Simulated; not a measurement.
**Surface bands of Li(111), 15 layers**

Aim: the slab bands of Li(111), 15 layers, with their weight on the outer layers.

Method: plane-wave DFT, PBE, built-in PAW.

## (1) Set-up

The cell holds 15 atoms: 15 Li. Its edges and angles: a = 4.936 Å, b = 4.936 Å, c = 32.105 Å, α = 90.0°, β = 90.0°, γ = 60.0°. Vacuum lies along c.

## (2) Relaxation

The structure is relaxed first, because levels and dipoles at a surface follow the positions of the outer atoms.

input.yaml reads:

```yaml
crystal:
  lattice:
    - [4.9356053327, 0.0, 0.0]
    - [2.4678026663, 4.2743596012, 0.0]
    - [0.0, 0.0, 32.1046670763]
  atoms:
    - { symbol: Li, position: [0.3333333333, 0.3333333333, 0.2803330736] }
    - { symbol: Li, position: [0.6666666667, 0.6666666667, 0.3117140631] }
    - { symbol: Li, position: [0.0, 0.0, 0.3430950526] }
    - { symbol: Li, position: [0.3333333333, 0.3333333333, 0.3744760421] }
    - { symbol: Li, position: [0.6666666667, 0.6666666667, 0.4058570316] }
    - { symbol: Li, position: [0.0, 0.0, 0.437238021] }
    - { symbol: Li, position: [0.3333333333, 0.3333333333, 0.4686190105] }
    - { symbol: Li, position: [0.6666666667, 0.6666666667, 0.5] }
    - { symbol: Li, position: [0.0, 0.0, 0.5313809895] }
    - { symbol: Li, position: [0.3333333333, 0.3333333333, 0.562761979] }
    - { symbol: Li, position: [0.6666666667, 0.6666666667, 0.5941429684] }
    - { symbol: Li, position: [0.0, 0.0, 0.6255239579] }
    - { symbol: Li, position: [0.3333333333, 0.3333333333, 0.6569049474] }
    - { symbol: Li, position: [0.6666666667, 0.6666666667, 0.6882859369] }
    - { symbol: Li, position: [0.0, 0.0, 0.7196669264] }
kpoints:
  mp_grid: { grid: [12, 12, 1] }
hamiltonian:
  xc: pbe
scf:
  occupations: { method: fermi_dirac, width: 0.1 }
  convergence: { dr2_threshold: 1.0e-08 }
efield:
  axis: 3
  dipole_correction: true
  ramp_position: 0.97
  ramp_width: 0.06
relax:
  f_tol: 0.01
  max_steps: 60
  constraints: [{ sites: [3, 4, 5, 6, 7, 8, 9, 10, 11] }]
output:
  write_potential: true
  write_density: true
  volumetric_format: npy
```

On the command line:

```sh
$ dft run input.yaml --threads 2 --pin off --max-ram 3072MiB --backend cpu --events-out ev --progress --plain --runs-dir out
```

Numbers of over 12 decimals in the logs are rounded to 6 here.

What it wrote:

```text
Engine: dft, x86_64-unknown-linux-gnu
Pseudopotentials: kind: paw
Pseudopotential: Li, paw, valence charge 3, recommended cutoff 420 eV (normal), Li.paw
Functional definition: PBE
  parameter kappa = 0.804
  parameter beta = 0.066725
  exchange = pbe_x(kappa = kappa, mu = beta*pi^2/3)
  correlation = pbe_c(beta = beta)
Crystal: 15 atoms, lattice volume = 677.298 Å³
Basis set: ecut = 420 eV, 13301 PW (Γ), exchange–correlation on 72×72×432 points (8 copies of the dense FFT grid, shifted against one another)
Bands: 38, of which v1, the nominal top of the filled ones, is band 23 counted from 1 (22 counted from 0)
Symmetry: 6 space group operations
k-points: 19 of 144 (time reversal used)
Non-local potential: Li, projectors of the file, l = 0: 3, l = 1: 2, l = 2: 1
PAW form: soft (Blöchl's): semilocal exchange-correlation on the pseudo side does not see the compensation charge
PAW one-centre angular grid: Li, 110 points (default); XC on 64 Gauss nodes
Initial density: superposition of atomic densities (neutral atoms: chi_scale 0, normalization atom), corrected by the library's trained network
Initial wavefunctions: pseudopotential atomic-orbital guess
Functional: x = pbe(κ = 0.804, μ = 0.219515), c = pbe(β = 0.066725)
SCF iter   1: F=—  HF=-3068.951198 eV  |F-HF|=—  |Δ(HF+E_count)|=         —  Δρ=6.68e-4  dr2=9.30e-2  ethr=1.77e-3  p=0.000 e·Å  D=6.29e-14 V/Å  ΔV_dip=-0.00 eV  dr2_dipole=1.14e-7  V_vac-E_F(+/−)=2.78/2.78 eV  ⟨swp⟩=12.8  Hψ=4785  notcnv=0  defer=2
efield: sawtooth ramp at fractional position 0.9700 (set: `efield.ramp_position`, or a place that a band, a saddle search or an elastic batch's reference lends), width 0.0600; the density the first Hamiltonian is built on has a dipole p = 0.000 e·Å; the dipole correction subtracts the counter field D = 6.29e-14 V/Å, which shifts the + side's vacuum level by -0.00 eV against the − side's; the planar-averaged density in the ramp window peaks in size at 5.1e-7 e/Å³
preconditioner: auto → LDOS  [metal: Δε(μ)=0.027 eV  Ē_g=3.425 eV  σ=0.100 eV  W_gap=0.07  n_scr=70 (ndim 8)  ℏωp=5.5 eV  f_vac=0.444  D(μ)=7.80/eV (n_scr^D=14)  β→1.0]
SCF iter   2: F=—  HF=-3068.950731 eV  |F-HF|=—  |Δ(HF+E_count)|=   4.68e-4  Δρ=3.34e-4  dr2=8.59e-3  ethr=2.07e-4  p=-0.000 e·Å  D=-4.06e-7 V/Å  ΔV_dip=0.00 eV  dr2_dipole=1.59e-7  V_vac-E_F(+/−)=2.94/2.94 eV  ⟨swp⟩=2.1  Hψ=963  notcnv=0  defer=14
SCF iter   3: F=—  HF=-3068.950957 eV  |F-HF|=—  |Δ(HF+E_count)|=   2.26e-4  Δρ=9.54e-5  dr2=4.09e-4  ethr=1.91e-5  p=-0.000 e·Å  D=-7.65e-7 V/Å  ΔV_dip=0.00 eV  dr2_dipole=4.70e-9  V_vac-E_F(+/−)=2.93/2.93 eV  ⟨swp⟩=1.7  Hψ=763  notcnv=0  defer=14
SCF iter   4: F=—  HF=-3068.951051 eV  |F-HF|=—  |Δ(HF+E_count)|=   9.37e-5  Δρ=1.88e-5  dr2=3.30e-5  ethr=9.09e-7  p=0.000 e·Å  D=7.23e-8 V/Å  ΔV_dip=-0.00 eV  dr2_dipole=1.85e-10  V_vac-E_F(+/−)=2.95/2.95 eV  ⟨swp⟩=2.0  Hψ=787  notcnv=0  defer=14
SCF iter   5: F=—  HF=-3068.951072 eV  |F-HF|=—  |Δ(HF+E_count)|=   2.16e-5  Δρ=6.02e-6  dr2=4.72e-6  ethr=7.33e-8  p=0.000 e·Å  D=5.52e-8 V/Å  ΔV_dip=-0.00 eV  dr2_dipole=2.72e-11  V_vac-E_F(+/−)=2.95/2.95 eV  ⟨swp⟩=1.9  Hψ=798  notcnv=0  defer=14
SCF iter   6: F=—  HF=-3068.951080 eV  |F-HF|=—  |Δ(HF+E_count)|=   8.06e-6  Δρ=1.12e-6  dr2=5.86e-8  ethr=1.05e-8  p=0.000 e·Å  D=1.12e-8 V/Å  ΔV_dip=-0.00 eV  dr2_dipole=2.31e-12  V_vac-E_F(+/−)=2.95/2.95 eV  ⟨swp⟩=1.5  Hψ=741  notcnv=0  defer=13
SCF iter   7: F=-3068.951080 eV  HF=-3068.951080 eV  |F-HF|=1.70e-9  |Δ(HF+E_count)|=   3.34e-8  Δρ=2.89e-7  dr2=5.09e-9  ethr=2.22e-11  p=0.000 e·Å  D=3.58e-9 V/Å  ΔV_dip=-0.00 eV  dr2_dipole=6.07e-19  V_vac-E_F(+/−)=2.95/2.95 eV  ⟨swp⟩=8.2  Hψ=3224  notcnv=0
SCF 1 converged in 7 iterations: F = -3068.951080 eV  dr2 = 5.09e-9
  greatest PAW one-centre occupation: 1.000 electrons in one spin orbital (limit 2), on the Li atom at site 14 (counted from 0), in its partial waves of l = 0
relax step   1: F+E_penalty+E_count = -3068.95108021 eV  Δ(F+E_penalty+E_count) = +0.000e0 eV  max|allowed force component| = 1.830e-1 eV/Å  Δτ_max = 0.0000 Å  (7 SCF iters, accepted)
Initial density: handed on by an earlier stage of this run
Initial wavefunctions: those handed on with the density
iter 1 solved again at ethr=2.56e-4 eV; its pass at ethr=3.10e-3 eV (dr2=1.15e-1 eV) is discarded
SCF iter   1: F=—  HF=-3069.013895 eV  |F-HF|=—  |Δ(HF+E_count)|=         —  Δρ=1.18e-3  dr2=9.92e-2  ethr=2.56e-4  p=0.000 e·Å  D=3.58e-9 V/Å  ΔV_dip=-0.00 eV  dr2_dipole=3.89e-13  V_vac-E_F(+/−)=2.98/2.98 eV  ⟨swp⟩=1.0  Hψ=2851  notcnv=0  defer=23
efield: sawtooth ramp at fractional position 0.9700 (set: `efield.ramp_position`, or a place that a band, a saddle search or an elastic batch's reference lends), width 0.0600; the density the first Hamiltonian is built on has a dipole p = 0.000 e·Å; the dipole correction subtracts the counter field D = 3.58e-9 V/Å, which shifts the + side's vacuum level by -0.00 eV against the − side's; the planar-averaged density in the ramp window peaks in size at 6.3e-7 e/Å³
preconditioner: auto → LDOS  [metal: Δε(μ)=0.025 eV  Ē_g=3.490 eV  σ=0.100 eV  W_gap=0.06  n_scr=70 (ndim 8)  ℏωp=5.5 eV  f_vac=0.449  D(μ)=7.83/eV (n_scr^D=14)  β→1.0]
SCF iter   2: F=—  HF=-3068.997196 eV  |F-HF|=—  |Δ(HF+E_count)|=   1.67e-2  Δρ=4.05e-4  dr2=1.72e-3  ethr=2.20e-4  p=-0.000 e·Å  D=-8.55e-8 V/Å  ΔV_dip=0.00 eV  dr2_dipole=1.61e-11  V_vac-E_F(+/−)=2.90/2.90 eV  ⟨swp⟩=2.1  Hψ=842  notcnv=0  defer=23
SCF iter   3: F=—  HF=-3068.998664 eV  |F-HF|=—  |Δ(HF+E_count)|=   1.47e-3  Δρ=1.04e-4  dr2=3.47e-4  ethr=3.83e-6  p=-0.000 e·Å  D=-2.32e-8 V/Å  ΔV_dip=0.00 eV  dr2_dipole=1.57e-11  V_vac-E_F(+/−)=2.91/2.91 eV  ⟨swp⟩=2.0  Hψ=1003  notcnv=0  defer=23
SCF iter   4: F=—  HF=-3068.998685 eV  |F-HF|=—  |Δ(HF+E_count)|=   2.05e-5  Δρ=2.29e-5  dr2=8.61e-6  ethr=7.72e-7  p=0.000 e·Å  D=1.03e-7 V/Å  ΔV_dip=-0.00 eV  dr2_dipole=4.35e-13  V_vac-E_F(+/−)=2.91/2.91 eV  ⟨swp⟩=1.8  Hψ=723  notcnv=0  defer=23
SCF iter   5: F=—  HF=-3068.998738 eV  |F-HF|=—  |Δ(HF+E_count)|=   5.27e-5  Δρ=4.42e-6  dr2=3.28e-7  ethr=1.91e-8  p=0.000 e·Å  D=4.23e-8 V/Å  ΔV_dip=-0.00 eV  dr2_dipole=5.47e-15  V_vac-E_F(+/−)=2.91/2.91 eV  ⟨swp⟩=2.0  Hψ=912  notcnv=0  defer=23
SCF iter   6: F=—  HF=-3068.998738 eV  |F-HF|=—  |Δ(HF+E_count)|=   2.51e-7  Δρ=1.19e-6  dr2=3.21e-8  ethr=7.30e-10  p=0.000 e·Å  D=2.81e-8 V/Å  ΔV_dip=-0.00 eV  dr2_dipole=2.19e-14  V_vac-E_F(+/−)=2.91/2.91 eV  ⟨swp⟩=2.0  Hψ=845  notcnv=0  defer=23
SCF iter   7: F=-3068.998738 eV  HF=-3068.998738 eV  |F-HF|=2.09e-9  |Δ(HF+E_count)|=   3.36e-8  Δρ=3.09e-7  dr2=1.68e-9  ethr=2.22e-11  p=0.000 e·Å  D=8.03e-9 V/Å  ΔV_dip=-0.00 eV  dr2_dipole=3.25e-15  V_vac-E_F(+/−)=2.91/2.91 eV  ⟨swp⟩=7.8  Hψ=3117  notcnv=0
SCF 2 converged in 7 iterations: F = -3068.998738 eV  dr2 = 1.68e-9
  greatest PAW one-centre occupation: 1.000 electrons in one spin orbital (limit 2), on the Li atom at site 0 (counted from 0), in its partial waves of l = 0
relax step   2: F+E_penalty+E_count = -3068.99873790 eV  Δ(F+E_penalty+E_count) = -4.766e-2 eV  max|allowed force component| = 1.774e-2 eV/Å  Δτ_max = 0.1933 Å  (7 SCF iters, accepted)
SCF iter   1: F=—  HF=-3068.999400 eV  |F-HF|=—  |Δ(HF+E_count)|=         —  Δρ=1.41e-4  dr2=1.24e-3  ethr=2.83e-5  p=0.000 e·Å  D=8.03e-9 V/Å  ΔV_dip=-0.00 eV  dr2_dipole=2.38e-12  V_vac-E_F(+/−)=2.91/2.91 eV  ⟨swp⟩=2.1  Hψ=1426  notcnv=0  defer=26
efield: sawtooth ramp at fractional position 0.9700 (set: `efield.ramp_position`, or a place that a band, a saddle search or an elastic batch's reference lends), width 0.0600; the density the first Hamiltonian is built on has a dipole p = 0.000 e·Å; the dipole correction subtracts the counter field D = 8.03e-9 V/Å, which shifts the + side's vacuum level by -0.00 eV against the − side's; the planar-averaged density in the ramp window peaks in size at 5.7e-7 e/Å³
preconditioner: auto → LDOS  [metal: Δε(μ)=0.012 eV  Ē_g=3.468 eV  σ=0.100 eV  W_gap=0.03  n_scr=70 (ndim 8)  ℏωp=5.5 eV  f_vac=0.450  D(μ)=7.84/eV (n_scr^D=14)  β→1.0]
SCF iter   2: F=—  HF=-3068.999271 eV  |F-HF|=—  |Δ(HF+E_count)|=   1.30e-4  Δρ=4.03e-5  dr2=2.81e-5  ethr=2.76e-6  p=0.000 e·Å  D=3.82e-8 V/Å  ΔV_dip=-0.00 eV  dr2_dipole=4.84e-13  V_vac-E_F(+/−)=2.91/2.91 eV  ⟨swp⟩=1.2  Hψ=877  notcnv=0  defer=26
SCF iter   3: F=—  HF=-3068.999326 eV  |F-HF|=—  |Δ(HF+E_count)|=   5.58e-5  Δρ=1.00e-5  dr2=2.16e-6  ethr=6.25e-8  p=0.000 e·Å  D=1.25e-8 V/Å  ΔV_dip=-0.00 eV  dr2_dipole=1.43e-14  V_vac-E_F(+/−)=2.92/2.92 eV  ⟨swp⟩=2.0  Hψ=832  notcnv=0  defer=26
SCF iter   4: F=—  HF=-3068.999336 eV  |F-HF|=—  |Δ(HF+E_count)|=   9.73e-6  Δρ=2.53e-6  dr2=1.29e-7  ethr=4.81e-9  p=0.000 e·Å  D=2.15e-8 V/Å  ΔV_dip=-0.00 eV  dr2_dipole=4.70e-13  V_vac-E_F(+/−)=2.92/2.92 eV  ⟨swp⟩=2.1  Hψ=859  notcnv=0  defer=26
SCF iter   5: F=-3068.999336 eV  HF=-3068.999336 eV  |F-HF|=5.02e-9  |Δ(HF+E_count)|=   9.64e-8  Δρ=4.69e-7  dr2=5.34e-9  ethr=2.22e-11  p=0.000 e·Å  D=5.28e-9 V/Å  ΔV_dip=-0.00 eV  dr2_dipole=1.80e-13  V_vac-E_F(+/−)=2.92/2.92 eV  ⟨swp⟩=8.2  Hψ=3199  notcnv=0
SCF 3 converged in 5 iterations: F = -3068.999336 eV  dr2 = 5.34e-9
relax step   3: F+E_penalty+E_count = -3068.99933619 eV  Δ(F+E_penalty+E_count) = -5.983e-4 eV  max|allowed force component| = 2.389e-3 eV/Å  Δτ_max = 0.0185 Å  (5 SCF iters, accepted)
NSCF: frozen V_eff on 19 k-points
the band table was solved once a step of the walk had ended and its energy, with any forces and stress, was formed, with the checks that follow a solve (4603 applications of the Hamiltonian). They found nothing against the state; the energy, forces and stress were not computed again (output.eigenvalues in the input reference)
WARN: The output density's exchange-correlation potential varies sharply where the density is thin. Do not read a vacuum level from v_tot or v_xc, or from such a field of the output density. On a cell that repeats whose density bears no net charge and no dipole along the vacuum's axis use v_es (v_loc + v_h of the components); under efield.dipole_correction with no amplitude use v_es + v_field, which holds any externa [...]
SCF converged after 5 iterations
Free energy (F): -3068.999336 eV
Harris-Foulkes:  -3068.999336 eV  (|F-HF|=5.02e-9)
Internal energy: -3068.742911 eV  (E = F + TS)
E sigma→0 (E₀):  -3068.871124 eV
Entropy (-TS):   -0.256425 eV (-17.095 meV/atom)
Fermi energy:    -1.063095 eV
Dipole field:    D = -0.000000 V/Å  (p = -0.000001 e·Å, saw-weighted, corrected)
Work function:   Φ+ = 2.9182 eV   Φ− = 2.9182 eV
Levels:          The Fermi level and band energies are counted from a zero that moves with the ramp; work functions are not
--- Per-component energies (eV) ---
  E_band       = -1469.802372
  E_kinetic    = 314.117235
  E_local      = -15264.175677  (includes V_loc(G=0)·N_el)
  E_nonlocal   = -499.056311
  E_hartree    = 7179.772979
  E_xc         = -148.289369
  E_vxc        = -190.800954  (∫ρ·V_xc dr)
  E_paw        = -315.009697  (= ΣΔE_a)
  E_vpaw       = -189.438086  (= ΣTr[D̂ρ^β])
  E_aug_tail   = 0.000202  (compensation charges beyond the density's cutoff)
  E_efield     = 0.000000  (sawtooth field / dipole correction)
  E_vefield    = 0.000000  (∫n·V_field dr)
  E_ewald      = 5663.897728
  E_smearing   = -0.256425  (= −TS)
  E_closure    = -0.000000  (closes the sum)
  Σ components = -3068.999336   (vs F -3068.999336, Δ=0.00e0)
--- Forces (eV/Å), atoms counted from 1 ---
  atom   1  Li     0.00000000     0.00000000     0.00238856
  atom   2  Li    -0.00000000     0.00000000    -0.00189723
  atom   3  Li     0.00000000     0.00000000     0.00005025
  atom   4  Li     0.00000000     0.00000000    -0.01125490
  atom   5  Li    -0.00000000     0.00000000     0.11253762
  atom   6  Li     0.00000000    -0.00000000    -0.04196843
  atom   7  Li     0.00000000     0.00000000     0.00893630
  atom   8  Li     0.00000000     0.00000000     0.00000002
  atom   9  Li     0.00000000    -0.00000000    -0.00893626
  atom  10  Li     0.00000000     0.00000000     0.04196849
  atom  11  Li    -0.00000000    -0.00000000    -0.11253762
  atom  12  Li    -0.00000000    -0.00000000     0.01125492
  atom  13  Li     0.00000000    -0.00000000    -0.00005027
  atom  14  Li    -0.00000000    -0.00000000     0.00189725
  atom  15  Li     0.00000000    -0.00000000    -0.00238858
  max |Σ_I F_I| component: 1.15e-7 eV/Å
--- Band table (eV; the first three rows and the last of 19) ---
  k-point 0: bands = [... 19 lower, -2.2048, -1.3635, -0.4306, 0.4895, 1.2682, 1.2682, 1.2846, 1.3339, ... 11 higher]
  k-point 1: bands = [... 19 lower, -2.1605, -1.3207, -0.3944, 0.5007, 0.5725, 0.6902, 0.8561, 1.0012, ... 11 higher]
  k-point 2: bands = [... 19 lower, -2.0280, -1.1941, -0.2989, -0.2370, 0.0551, 0.1872, 0.4268, 0.5028, ... 11 higher]
  k-point 18: bands = [... 19 lower, -2.1592, -2.1511, -1.6519, -1.6519, -1.6287, -0.9410, -0.9410, -0.8970, ... 11 higher]
--- Relaxed structure (3 steps of the walk, 3 accepted, 0 SCFs on fresh bases) ---
  F+E_penalty+E_count = -3068.99933619 eV   max|allowed force component| = 2.389e-3 eV/Å
  atoms:
    - { symbol: Li, position: [0.333333, 0.333333, 0.283284] }
    - { symbol: Li, position: [0.666667, 0.666667, 0.318050] }
    - { symbol: Li, position: [0, 0, 0.341370] }
    - { symbol: Li, position: [0.333333, 0.333333, 0.374476] }
    - { symbol: Li, position: [0.666667, 0.666667, 0.4058570316] }
    - { symbol: Li, position: [0.0, 0.0, 0.437238] }
    - { symbol: Li, position: [0.333333, 0.333333, 0.468619] }
    - { symbol: Li, position: [0.666667, 0.666667, 0.500000] }
    - { symbol: Li, position: [0.0, 0.0, 0.531381] }
    - { symbol: Li, position: [0.333333, 0.333333, 0.562761979] }
    - { symbol: Li, position: [0.666667, 0.666667, 0.5941429684] }
    - { symbol: Li, position: [0.0, 0.0, 0.6255239579] }
    - { symbol: Li, position: [0.333333, 0.333333, 0.658630] }
    - { symbol: Li, position: [0.666667, 0.666667, 0.681950] }
    - { symbol: Li, position: [0, 0, 0.716716] }
```

Run time: 77 s. Hardware: 2 threads of AMD EPYC 7R43, shared host; peak memory 0.93 GiB.

Relaxation path:

| step | energy less that of the first step (eV) | largest force component (eV/Å) |
| --- | --- | --- |
| 1 | 0.0000 | 0.1830 |
| 2 | -0.0477 | 0.0177 |
| 3 | -0.0483 | 0.0024 |

Forces are held to the 6 operations that the run works with; a distortion that breaks them can't arise in this run.

The atoms that moved most (Å):

```csv
atom,dx,dy,dz,length
Li14,0.000,0.000,-0.203,0.203
Li2,0.000,0.000,0.203,0.203
Li15,0.000,0.000,-0.095,0.095
Li1,0.000,0.000,0.095,0.095
Li13,0.000,0.000,0.055,0.055
Li3,0.000,0.000,-0.055,0.055
```

This step gave:

| Item | Value |
| --- | --- |
| energy at zero smearing | -3068.8711 eV |
| work function, upper face | 2.918 eV |

The relaxation took 3 steps and lowered the energy by 0.048 eV; the largest force on the free atoms ends at 0.0024 eV/Å.

The work function of the upper face is 2.92 eV.

(Part 1 of 2 ends here.)

[Logs are printed without paths, hosts, clocks, repeated set-up lines and the standing remarks that a program may print on its own settings, such as how far it seeks lower states.]

[Hosts, paths, dates, database ids (printed as entryN), source tags and the programs' standing remarks are cut or masked in the printed files.]

[Maps of the electrostatic potential energy from the program leave out the sawtooth potential of an applied field or a dipole correction, so their vacuum need not be flat; planar profiles and work functions include it.]
